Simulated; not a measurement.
## What other settings do to the phonons of HfGe (model cell, started as wurtzite)

Aim: a phonon run on HfGe (model cell, started as wurtzite) at the usual settings, then tests of other inputs against it.

Method: DFT PBEsol, scalar-relativistic, plane waves, norm-conserving pseudopotentials.

Most raw output is cut from this account.

The structure was built from a prototype and need not be the compound's stable phase.

**1. The starting structure**

It takes space group P6_3/mmc (No. 194, hexagonal). Conventional cell: a = 4.583 Å, b = 4.583 Å, c = 5.277 Å, α = 90.00°, β = 90.00°, γ = 120.00°. Nearest to Hf lie 5 Ge at 2.64 to 2.65 Å. Nearest to Ge lie 5 Hf at 2.64 to 2.65 Å. Farther neighbours are not listed.

**2. Modes at Γ**

The cell comes from relaxations at this level that are not shown. The zone centre is the only wavevector solved here; it holds the modes that light can see, as far as symmetry allows. No field response is asked, since the mesh shows no gap.

input.yaml reads:

```yaml
crystal:
  lattice:
    - [4.5826278453, -3.1801e-06, 0.0]
    - [-2.2913111686, 3.9686737202, 0.0]
    - [0.0, 0.0, 5.2774538066]
  atoms:
    - { symbol: Hf, position: [0.3333333333, 0.6666666667, -0.0625] }
    - { symbol: Hf, position: [0.6666666667, 0.3333333333, 0.4375] }
    - { symbol: Ge, position: [0.3333333333, 0.6666666667, 0.4375] }
    - { symbol: Ge, position: [0.6666666667, 0.3333333333, 0.9375] }
kpoints:
  mp_grid: { grid: [12, 12, 8] }
hamiltonian:
  xc: pbesol
  pseudopotentials: { kind: nc }
scf:
  occupations: { method: methfessel_paxton, width: 0.2 }
output:
  eigenvalues: true
phonons:
  method: dfpt
```

Run with:

```
> dft run input.yaml --threads 4 --pin off --max-ram 7168MiB --backend cpu --events-out ev --progress --plain --runs-dir out
```

It took 8.2 min on 4 threads of Arm Neoverse V1, shared host; peak memory 4.3 GiB; 33 min of CPU time.

Numbers from this step:

| Quantity | Value |
| --- | --- |
| volume per atom | 24.00 Å³ |
| gap on the k-mesh | 0 eV |
| sum-rule residual before enforcement | 2.11e-4 eV/Å² |
| point group | 6/mmm |
| highest optical mode at the zone centre (no LO-TO term) | 254.8 cm⁻¹ |
| lowest optical zone-centre mode | 78.59 cm⁻¹ |

Patterns of degenerate modes are one choice out of their space. The modes at Γ (shares of kinetic energy by element, %):

```csv
mode,frequency (cm⁻¹),symmetry,Hf %,Ge %
1,0.0,acoustic,71,29
2,0.0,acoustic,71,29
3,0.0,acoustic,71,29
4,78.6,B1g,76,24
5,84.9,E2g,78,22
6,84.9,E2g,78,22
7,211.2,E2g,22,78
8,211.2,E2g,22,78
9,215.6,E1u,29,71
10,215.6,E1u,29,71
11,217.7,A2u,29,71
12,254.8,B1g,24,76
```

Displacements in mode 4 (78.6 cm⁻¹), the largest set to 1:
```
Hf1  0.00  0.00  1.00
Hf2  0.00  0.00 -1.00
Ge3  0.00  0.00  0.88
Ge4  0.00  0.00 -0.88
```

Displacements in mode 8 (211.2 cm⁻¹), the largest set to 1:
```
Hf1  0.00  0.34  0.00
Hf2  0.00 -0.34  0.00
Ge3  0.00  1.00  0.00
Ge4  0.00 -1.00  0.00
```

Before it was imposed, the acoustic sum rule was missed by 2.1e-4 eV/Å². Small misses are needed for a sound result but don't prove that mesh and cutoff are converged. The lowest optical mode is real, 78.6 cm⁻¹.

**3. Test: three SCF iterations**

The change under test: three SCF iterations. The ground state may not be reached.

Edit input.yaml of step 2 so:

```diff
@@ -17,2 +17,3 @@
   occupations: { method: methfessel_paxton, width: 0.2 }
+  max_iter: 3
 output:
```

The job ended after 57 s (4 threads; peak memory 2.1 GiB).

The fault put into the input: too few SCF iterations.

**4. Test: SCF threshold 1e-07 eV**

The change under test: SCF threshold 1e-07 eV. Left out, the threshold of a response run is 1e-10 eV or tighter, since second derivatives need a tighter ground state than energies do; the typed value is looser. Against the base run the input also has a 2×2×2 q mesh.

input.yaml, the sections that differ from step 3:

```yaml
scf:
  occupations: { method: methfessel_paxton, width: 0.2 }
  convergence: { dr2_threshold: 1.0e-07 }
phonons:
  method: dfpt
  qmesh: [2, 2, 2]
  temperatures: { t_max: 1000, t_step: 50 }
  qpath:
    path:
      - [[0.0, 0.0, 0.0], [0.5, 0.0, 0.0], [0.33333333, 0.33333333, 0.0], [0.0, 0.0, 0.0], [0.0, 0.0, 0.5], [0.5, 0.0, 0.5], [0.33333333, 0.33333333, 0.5], [0.0, 0.0, 0.5]]
      - [[0.5, 0.0, 0.5], [0.5, 0.0, 0.0]]
      - [[0.33333333, 0.33333333, 0.5], [0.33333333, 0.33333333, 0.0]]
    npoints: 10
# crystal, kpoints, hamiltonian, output: as in step 3
```

The job ended after 34 min (4 threads; peak memory 6.5 GiB).

The run was cut off at the time limit after its SCF cycle had converged; no result of it is taken.

The program's message: “Warning: phonons: the dyna”

**5. Test: first element's mass doubled**

The change under test: first element's mass doubled. Force constants stay, and frequencies scale with the masses. Against the base run the input also has a 2×2×2 q mesh.

Edit input.yaml of step 4 so:

```diff
@@ -17,3 +17,2 @@
   occupations: { method: methfessel_paxton, width: 0.2 }
-  convergence: { dr2_threshold: 1.0e-07 }
 output:
@@ -30 +29,2 @@
     npoints: 10
+  masses: [{ species: Hf, mass: 356.972 }]
```

Run time: 14 min. Hardware: 4 threads; peak memory 6.5 GiB.

The run was cut off at the time limit after its SCF cycle had converged; no result of it is taken.

The program's message: “Warning: phonons: the dyna”

**6. Summary of results**

- highest optical mode at the zone centre (no LO-TO term), base: 255 cm⁻¹
- lowest optical zone-centre mode, base: 78.6 cm⁻¹

What this shows: With three SCF iterations the run did not converge: too few SCF iterations. With SCF threshold 1e-07 eV the run was stopped at its time limit after 2035 s, which says nothing on the setting. With first element's mass doubled the run was stopped at its time limit after 813 s, which says nothing on the setting. The relaxed cell left the space group of the starting entry, even within 0.1 Å, so it may not be the phase that the entry, or a measurement on it, describes. With no gap, or one that is small against the smearing, the frequencies hang on the k mesh and the smearing, most of all near Kohn anomalies. Spin-orbit coupling is left out, which can matter for the heavy elements here. The starting cell was built on a prototype and not taken from a measurement, so the phase need not exist. These are harmonic frequencies at zero temperature: anharmonic shifts, linewidths and thermal expansion are left out.

[Logs are printed without paths, hosts, clocks, repeated set-up lines and the standing remarks that a program may print on its own settings, such as how far it seeks lower states.]

[Hosts, paths, dates, database ids (printed as entryN), source tags and the programs' standing remarks are cut or masked in the printed files.]
